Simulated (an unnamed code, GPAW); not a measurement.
## In chain with CO on top of one atom: current against bias, fitted and tested on a withheld row

System: In chain with CO on top of one atom, 13 In, 1 C and 1 O in the cell. Cell as run: a = 9.000, b = 9.000, c = 38.350 Å, angles 90.0, 90.0, 90.0°, 15 atoms.

Method: unnamed-code plane waves; relaxation of the junction with the lead ends held; PAW set soft_1; GPAW LCAO, PAW setups; Landauer transmission from Green's functions with principal layers (ASE), zero bias (GPAW 26.7.0). Settings shared by all rows: DZP basis, PBE, grid spacing 0.18 Å, smearing width 0.1 eV, energies (-2, 2, 0.025) eV, broadening 0.0001 eV, 1×1×2 SCF mesh, 13 k-points along the leads, period 8.85 Å, temperature 300 K. The run had no spin polarisation, so a magnetic state, which chains and small molecules with open shells often have, wasn't tested. Spin-orbit coupling is left out, which matters for the heavy atoms here. The currents use the zero-bias T(E) throughout, which holds only while the bias is small against the distance to the nearest feature.

Current through one cell, from the zero-bias transmission. not self-consistent under bias; the bias window is split evenly.

Results; the value marked ? is withheld:

| bias (V) | current (μA) |
| --- | --- |
| 0.1 | 7.3 |
| 0.2 | 14.5 |
| 0.5 | 37.3 |
| 1 | 85.4 |
| 1.5 | ? |
| 2 | 201.0 |

Fit the rows given and predict the current at bias = 1.5 V.

**Law.** With a transmission fixed at zero bias and a window split evenly, the current is odd in the bias: the first term is the conductance and the next ones follow the change of the transmission across the window. In symbols, I = c1 V + c3 V³ + c5 V⁵, with current in μA.

**Fit.** Least squares on 5 rows gives c1 = 70.846, c3 = 16.903 and c5 = -2.3724.

| bias (V) | computed | fit | computed − fit |
| --- | --- | --- | --- |
| 0.1 | 7.3 | 7.10 | 0.20 |
| 0.2 | 14.5 | 14.30 | 0.20 |
| 0.5 | 37.3 | 37.46 | -0.16 |
| 1 | 85.4 | 85.38 | 0.02 |
| 2 | 201.0 | 201.00 | 0.00 |

In this fit the linear term is a conductance of 0.914 G₀ (G₀ = 77.48 μS).

**Prediction.** At bias = 1.5 V the law predicts 145.30 μA. The computed value is 143.8 μA, 1.50 below the prediction (1.0 % of it). The row lies between fitted rows, so this is an interpolation. The miss is 10 times the rms residual of the fit, 0.14.

Cost of the run (GPAW, transmission, PBE, LCAO, In13CO, 15 atoms, k-mesh 1×1×2, basis dzp, transverse mesh 1×1): 3 min of wall time on 1 thread of Intel Xeon Platinum 8375C at 2.90GHz (Ice Lake), shared host.

[Hosts, paths, dates, database ids (printed as entryN), source tags and the programs' standing remarks are cut or masked in the printed files.]
